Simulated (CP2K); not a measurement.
**Core excitations of formamide monohydrate**

Aim: the absorption lines of gas-phase formamide monohydrate (N K and O K edges), atom by atom, and how they depend on functional, basis and the core-level correction.

Method: linear-response TDDFT with core-valence separation, all-electron GAPW, in CP2K 2026.2.

### 1. The structure

Bond lengths: N1–C2 1.358 Å, C2–O3 1.224 Å, N1–H5 1.009 Å, N1–H6 1.020 Å, C2–H7 1.102 Å, O4–H8 0.983 Å, O4–H9 0.970 Å. Angles: N1–C2–O3 122.6°, N1–C2–H7 113.4°, O3–C2–H7 124.0°, C2–N1–H5 123.3°, C2–N1–H6 118.1°, H5–N1–H6 118.6°, H8–O4–H9 101.7°.

### 2. Relaxing the start structure

The start structure is a rough guess, built from the bonding pattern.

Input file run.inp:

```
&GLOBAL
  PROJECT mol
  RUN_TYPE GEO_OPT
  PRINT_LEVEL LOW
  PREFERRED_DIAG_LIBRARY SCALAPACK
&END GLOBAL
&MOTION
  &GEO_OPT
    OPTIMIZER BFGS
    MAX_ITER 160
    MAX_FORCE 1.0E-3
    RMS_FORCE 6.0E-4
    MAX_DR 2.0E-2
    RMS_DR 1.0E-2
  &END GEO_OPT
&END MOTION
&FORCE_EVAL
  &DFT
    BASIS_SET_FILE_NAME BASIS_MOLOPT_UZH
    POTENTIAL_FILE_NAME POTENTIAL_UZH
    CHARGE 0
    &MGRID
      CUTOFF 320
      REL_CUTOFF 40
    &END MGRID
    &SCF
      EPS_SCF 1.0E-6
      MAX_SCF 60
    &END SCF
    &XC
      &XC_FUNCTIONAL PBE
      &END XC_FUNCTIONAL
    &END XC
  &END DFT
  &SUBSYS
    &CELL
      ABC 12 12 12
      PERIODIC XYZ
    &END CELL
    &TOPOLOGY
      &CENTER_COORDINATES
      &END CENTER_COORDINATES
    &END TOPOLOGY
    &COORD
      N     0.147000    0.453000   -1.098200
      C    -1.026100   -0.155800   -0.785800
      O    -1.245000   -0.640700    0.316400
      O     1.160400   -0.084000    1.620000
      H     0.338400    0.856200   -2.003400
      H     0.868800    0.503300   -0.379000
      H    -1.748800   -0.166500   -1.617300
      H     0.252000   -0.393100    1.405700
      H     1.253300   -0.372400    2.541600
    &END COORD
    &KIND N
      BASIS_SET TZV2P-MOLOPT-PBE-GTH-q5
      POTENTIAL GTH-PBE-q5
    &END KIND
    &KIND C
      BASIS_SET TZV2P-MOLOPT-PBE-GTH-q4
      POTENTIAL GTH-PBE-q4
    &END KIND
    &KIND O
      BASIS_SET TZV2P-MOLOPT-PBE-GTH-q6
      POTENTIAL GTH-PBE-q6
    &END KIND
    &KIND H
      BASIS_SET TZV2P-MOLOPT-PBE-GTH-q1
      POTENTIAL GTH-PBE-q1
    &END KIND
  &END SUBSYS
&END FORCE_EVAL
```

Started as:

```console
$ OMP_NUM_THREADS=2 cp2k.psmp -i run.inp -o run.out
```

Numbers of over 12 decimals in the logs are rounded to 6 here.

The program printed:

```text
 [... set-up and first SCF ...]
    14 DIIS/Diag.  0.16E-05    1.1     0.00000057       -50.6876588574 -4.84E-11
  *** SCF run converged in    14 steps ***
  Electronic density on regular grids:        -26.0000000044       -0.0000000044
  Core density on regular grids:               25.9999999989       -0.0000000011
  Total charge density on r-space grids:       -0.0000000055
  Total charge density g-space grids:          -0.0000000055
  Overlap energy of the core charge distribution:               8.17737e-07
[...]
Total charge density on r-space grids:        0.0000000683
  Total charge density g-space grids:           0.0000000683
  Overlap energy of the core charge distribution:               6.69775e-07
  Self energy of the core charge distribution:               -128.294079
  Core Hamiltonian energy:                                     37.779317
  Hartree energy:                                              52.897525
  Exchange-correlation energy:                                -13.072430
  Total energy:                                               -50.689665
 ENERGY| Total FORCE_EVAL ( QS ) energy [hartree]            -50.689665
```

Wall time 1.8 min (2 threads of Arm Neoverse V1, shared host); peak memory 0.99 GiB; 3 min of CPU time.

The optimisation converged. Bond lengths (Å): N1–C2 1.353, C2–O3 1.237, N–H 1.013 to 1.022, C–H 1.109, O–H 0.970 to 0.991.

### 3. N K edge, PBEh(45%), aug-cc-pVDZ

These atoms are excited: N1 (bonded to C and 2 H, gives 1 H bond).

Input file run.inp:

```
&GLOBAL
  PROJECT mol
  RUN_TYPE ENERGY
  PRINT_LEVEL LOW
  PREFERRED_DIAG_LIBRARY SCALAPACK
&END GLOBAL
&FORCE_EVAL
  &DFT
    BASIS_SET_FILE_NAME EMSL_BASIS_SETS
    POTENTIAL_FILE_NAME POTENTIAL
    AUTO_BASIS RI_XAS MEDIUM
    CHARGE 0
    &MGRID
      CUTOFF 300
      REL_CUTOFF 50
      NGRIDS 5
    &END MGRID
    &QS
      METHOD GAPW
    &END QS
    &POISSON
      PERIODIC NONE
      PSOLVER WAVELET
    &END POISSON
    &SCF
      SCF_GUESS ATOMIC
      EPS_SCF 1.0E-07
      MAX_SCF 60
    &END SCF
    &XC
      &XC_FUNCTIONAL
        &HYB_GGA_XC_PBEH
          _BETA 0.45
        &END HYB_GGA_XC_PBEH
      &END XC_FUNCTIONAL
      &HF
        FRACTION 0.45
        &MEMORY
          MAX_MEMORY 4800
        &END MEMORY
      &END HF
    &END XC
    &XAS_TDP
      &DONOR_STATES
        DEFINE_EXCITED BY_INDEX
        ATOM_LIST 1
        STATE_TYPES 1s
        N_SEARCH 4
        LOCALIZE
      &END DONOR_STATES
      TAMM_DANCOFF T
      N_EXCITED 24
      GRID N 150 200
      &KERNEL
        RI_REGION 3
        &XC_FUNCTIONAL
          &HYB_GGA_XC_PBEH
            _BETA 0.45
          &END HYB_GGA_XC_PBEH
        &END XC_FUNCTIONAL
        &EXACT_EXCHANGE
          FRACTION 0.45
        &END EXACT_EXCHANGE
      &END KERNEL
    &END XAS_TDP
    &LOCALIZE
    &END LOCALIZE
  &END DFT
  &SUBSYS
    &CELL
      ABC 13 13 13
      PERIODIC NONE
    &END CELL
    &TOPOLOGY
      &CENTER_COORDINATES
      &END CENTER_COORDINATES
    &END TOPOLOGY
    &COORD
      N     0.173810    0.439417   -1.108661
      C    -1.003613   -0.144973   -0.790112
      O    -1.268294   -0.638628    0.312899
      O     1.127358   -0.104790    1.639717
      H     0.312673    0.857261   -2.020454
      H     0.902008    0.519857   -0.395980
      H    -1.738583   -0.152612   -1.620758
      H     0.210587   -0.412953    1.421871
      H     1.284053   -0.362577    2.561478
    &END COORD
    &KIND N
      BASIS_SET aug-cc-pVDZ
      POTENTIAL ALL
    &END KIND
    &KIND C
      BASIS_SET aug-cc-pVDZ
      POTENTIAL ALL
    &END KIND
    &KIND O
      BASIS_SET aug-cc-pVDZ
      POTENTIAL ALL
    &END KIND
    &KIND H
      BASIS_SET aug-cc-pVDZ
      POTENTIAL ALL
    &END KIND
  &END SUBSYS
&END FORCE_EVAL
```

The program printed:

```text
[banner, memory and clock lines left out]
 [... set-up lines ...]
 [... banner ...]
 TOTAL NUMBERS AND MAXIMUM NUMBERS
  Total number of            - Atomic kinds:                                   4
                             - Atoms:                                          9
                             - Shell sets:                                    57
                             - Shells:                                        61
                             - Primitive Cartesian functions:                103
                             - Cartesian basis functions:                    145
                             - Spherical basis functions:                    137
  Maximum angular momentum of the orbital basis functions:                     2
 SCF PARAMETERS         Density guess:                                    ATOMIC
                        max_scf:                                              60
                        max_scf_history:                                       0
                        max_diis:                                              4
                        eps_scf:                                        1.00E-07
                        eps_scf_history:                                0.00E+00
                        eps_diis:                                       1.00E-01
                        eps_eigval:                                     1.00E-05
                        level_shift [a.u.]:                             0.000000
                        Mixing method:                           DIRECT_P_MIXING
                        No outer SCF
 Extrapolation method: initial_guess
 Number of electrons:                                                         34
 Number of occupied orbitals:                                                 17
 Number of molecular orbitals:                                                17
 Number of orbital functions:                                                137
 Number of independent orbital functions:                                    137
 SCF WAVEFUNCTION OPTIMIZATION
  Step     Update method      Time    Convergence         Total energy    Change
     1 P_Mix/Diag. 0.40E+00    8.8     0.41570523      -246.6785817507 -2.47E+02
     2 P_Mix/Diag. 0.40E+00    2.5     0.25171660      -246.3309121631  3.48E-01
     3 P_Mix/Diag. 0.40E+00    2.5     0.15448497      -246.1965630743  1.34E-01
     4 P_Mix/Diag. 0.40E+00    2.5     0.09536633      -246.1456282589  5.09E-02
     5 DIIS/Diag.  0.75E-02    2.5     0.06291485      -246.1261538008  1.95E-02
     6 DIIS/Diag.  0.27E-02    2.5     0.00325559      -246.1134753007  1.27E-02
     7 DIIS/Diag.  0.16E-02    2.5     0.00115910      -246.1134988620 -2.36E-05
     8 DIIS/Diag.  0.14E-02    2.5     0.00098933      -246.1134994106 -5.49E-07
     9 DIIS/Diag.  0.72E-03    2.5     0.00025987      -246.1135025088 -3.10E-06
    10 DIIS/Diag.  0.12E-03    2.5     0.00009739      -246.1135027209 -2.12E-07
    11 DIIS/Diag.  0.69E-04    2.4     0.00002023      -246.1135027319 -1.10E-08
    12 DIIS/Diag.  0.29E-04    2.6     0.00000799      -246.1135027344 -2.52E-09
    13 DIIS/Diag.  0.51E-05    2.6     0.00000324      -246.1135027350 -5.81E-10
    14 DIIS/Diag.  0.61E-05    2.6     0.00000215      -246.1135027350  1.99E-13
    15 DIIS/Diag.  0.12E-05    2.6     0.00000045      -246.1135027350 -2.15E-11
    16 DIIS/Diag.  0.22E-06    2.7     0.00000015      -246.1135027350 -1.25E-12
    17 DIIS/Diag.  0.20E-06    2.6     0.00000006      -246.1135027350  1.99E-13
  *** SCF run converged in    17 steps ***
  Electronic density on regular grids:        -26.5286991275        7.4713008725
  Core density on regular grids:               34.0000000000       -0.0000000000
  Hard and soft densities (Lebedev):         -143.2195782251     -135.7482767742
  Total Rho_soft + Rho1_hard - Rho1_soft      -34.0000005784
  Total charge density (r-space):              -0.0000005784
  Total Rho_soft + Rho0_soft (g-space):        -0.0000006448
  Overlap energy of the core charge distribution:               2.15234e-06
  Self energy of the core charge distribution:               -229.784934
  Core Hamiltonian energy:                                    -25.184173
  Hartree energy:                                              73.126205
  Exchange-correlation energy:                                 -7.903819
  Hartree-Fock Exchange energy:                               -13.486911
  GAPW| Exc from hard and soft atomic rho1:                    -9.691985
  GAPW| local Eh = 1 center integrals:                        -33.187889
  Total energy:                                              -246.113503
  !===========================================================================!
  !                              XAS TDP                                      !
  !    Starting TDDFPT driven X-rays absorption spectroscopy calculations     !
  !===========================================================================!
  # Create and initialize the XAS_TDP environment
 LOCALIZE| The spread relative to a set of orbitals is computed
 LOCALIZE| Orbitals to be localized: Those with index between          1 and        4
 LOCALIZE| Spread defined by the Berry phase operator
 LOCALIZE| Optimal unitary transformation generated by Jacobi algorithm
  XAS_TDP| Reference calculation: Restricted Closed-Shell Kohn-Sham
  XAS_TDP| Tamm-Dancoff Approximation (TDA): On
  XAS_TDP| Transition Dipole Representation: VELOCITY
  XAS_TDP| EPS_PGF_XAS: 1.0E-05 (= EPS_PGF_ORB)
  XAS_TDP| EPS_FILTER: 1.0E-10
  XAS_TDP| Radial Grid(s) Info: Kind,  na,  nr
                                   N, 150, 200
  XAS_TDP| RI Region's Radius:  3.00 Ang
  XAS_TDP| XC Kernel Functional(s) used for the kernel:
 [... set-up lines ...]
  XAS_TDP| Exact Exchange Kernel: Yes
  EXACT_EXCHANGE| Scale: 0.450
  EXACT_EXCHANGE| Potential : Coulomb
  EXACT_EXCHANGE| EPS_SCREENING: 1.0E-08
  XAS_TDP| Overlap matrix occupation:  1.00
  # Localizing core orbitals for better identification
    Spread Functional     sum_in -w_i ln(|z_in|^2)    sum_in w_i(1-|z_in|^2)
                          sum_in w_i(1-|z_in|^2)/n
    Initial Spread (Berry) :                 0.2762831969        0.2760605691
                                             0.0690151423
    Localization by iterative Jacobi rotation
    Localization  for spin   1 converged in      1 iterations
    Spread Functional     sum_in -w_i ln(|z_in|^2)    sum_in w_i(1-|z_in|^2)
                          sum_in w_i(1-|z_in|^2)/n
    Total Spread (Berry) :                   0.2762622270        0.2760396237
                                             0.0690099059
  # Diagonalize localized MOs wrt the KS matrix in the subspace of each excited
    atom for better donor state identification.
  # Assign the relevant subset of the    4  lowest energy MOs to excited atoms
                    Associated    Associated        Distance to   MO spread (Ang^2)
  Spin  MO index    atom index     atom kind    MO center (Ang)   -w_i ln(|z_ij|^2)
     1         3             1             N          2.012E-05           1.986E-02
  # Integrating the xc kernel on the atomic grids ...
      Excited atom, natoms in RI_REGION:
                 1                    8
  # Computing the RI 3-center Coulomb integrals ...
  # Computing the RI 3-center Exchange integrals for batch    1(/   1) of 1 atoms of kind: N
  # Start of calculations for donor state of type 1s for atom   1 of kind N
    The following localized MO(s) have been associated with the donor state(s)
    based on the overlap with the components of a minimal STO basis:
                                             Spin   MO index     overlap(sum)
                                                1          3          0.99478
    The next best overlap for spin 1 is 0.00000 for MO with index    1
    Mulliken population analysis retricted to the associated MO(s) yields:
                                                  Spin  MO index     charge
                                                     1         3      0.995
    Calculations done:
    First singlet XAS excitation energy (eV):                397.656127
  !===========================================================================!
  !     End of TDDFPT driven X-rays absorption spectroscopy calculations      !
  !===========================================================================!
 ENERGY| Total FORCE_EVAL ( QS ) energy [hartree]           -246.113503
```

Elapsed: 55 s, on 2 threads; peak memory 1.4 GiB.

137 basis functions. The leading line of an atom is its first one with 35 % of the strongest within 2.5 eV of its lowest line over the strength cut. The first lines with a strength over 0.0015, states within 0.01 eV together:

```
                                    atom  energy (eV)  states  strength, one atom
N1 (bonded to C and 2 H, gives 1 H bond)       397.66       1              0.0226
                                               398.57       1              0.0136
                                               399.88       1              0.0122
                                               400.59       1              0.0033
                                               401.11       1              0.0048
                                               401.19       1              0.0047
                                               401.50       1              0.0090
```

On this uncorrected scale the thresholds (GW2X ionisation energy less its shift, from the run below) lie at N1 401.5 eV; lines above them are discretised continuum.

Broadened with Gaussians of full width 0.5 eV, alike atoms added (oscillator strength per eV; rows of zeros left out):

```
E (eV)    sum
397.25  0.007
397.50  0.032
397.75  0.038
398.00  0.012
398.25  0.009
398.50  0.024
398.75  0.018
399.00  0.003
399.50  0.005
399.75  0.019
400.00  0.019
400.25  0.007
400.50  0.006
400.75  0.008
401.00  0.016
401.25  0.024
401.50  0.022
401.75  0.015
402.00  0.015
402.25  0.017
402.50  0.017
402.75  0.018
403.00  0.013
403.25  0.011
403.50  0.009
403.75  0.004
404.00  0.004
404.25  0.003
404.50  0.007
404.75  0.023
405.00  0.022
405.25  0.008
405.50  0.009
405.75  0.014
406.00  0.010
406.25  0.006
```

### 4. GW2X correction, N K edge

Changed: GW2X switched on. The orbitals of the earlier run with this functional and basis are copied in, so most of the SCF is skipped.

run.inp: that of step 3 with these lines changed.

```diff
@@ -25,3 +25,3 @@
     &SCF
-      SCF_GUESS ATOMIC
+      SCF_GUESS RESTART
       EPS_SCF 1.0E-07
@@ -64,2 +64,4 @@
       &END KERNEL
+      &GW2X
+      &END GW2X
     &END XAS_TDP
```

The program printed:

```text
 [... SCF ...]
 Total energy:                                              -246.113503
 [...]
  # Start of calculations for donor state of type 1s for atom   1 of kind N
    The following localized MO(s) have been associated with the donor state(s)
    based on the overlap with the components of a minimal STO basis:
                                             Spin   MO index     overlap(sum)
                                                1          3          0.99478
    The next best overlap for spin 1 is 0.00000 for MO with index    1
    Mulliken population analysis retricted to the associated MO(s) yields:
                                                  Spin  MO index     charge
                                                     1         3      0.995
    - GW2X correction for donor MO with spin  1 and MO index    3:
                             iteration                convergence (eV)
                                     1                       14.282733
                                     2                        2.944355
                                     3                        0.048199
                                     4                        0.000011
      Final GW2X shift for this donor MO (eV):   5.492746
    Calculations done:
    First singlet XAS excitation energy (eV):                403.148872
    Ionization potentials for XPS (GW2X):                    407.016718
  !===========================================================================!
  !     End of TDDFPT driven X-rays absorption spectroscopy calculations      !
  !===========================================================================!
 ENERGY| Total FORCE_EVAL ( QS ) energy [hartree]           -245.001702
```

Elapsed: 16 s, on 2 threads; peak memory 1.4 GiB; 26 s of CPU time.

The closing ENERGY line (-245.002 Ha) differs from the SCF total energy (-246.114 Ha); it is printed after the GW2X step and isn't used here.

Against PBEh(45%) in aug-cc-pVDZ, the leading line moves by +5.49 eV, to 403.15 eV.

```
atom  GW2X shift (eV)  core ionisation energy (eV)  leading line (eV)  term value (eV)
  N1             5.49                       407.02             403.15             3.87
```

(Part 1 of 3 ends here.)

[Banner, clock and machine lines of the logs are left out without a mark of their own.]

[Logs are printed without paths, hosts, clocks, repeated set-up lines and the standing remarks that a program may print on its own settings, such as how far it seeks lower states.]

[Hosts, paths, dates, database ids (printed as entryN), source tags and the programs' standing remarks are cut or masked in the printed files.]
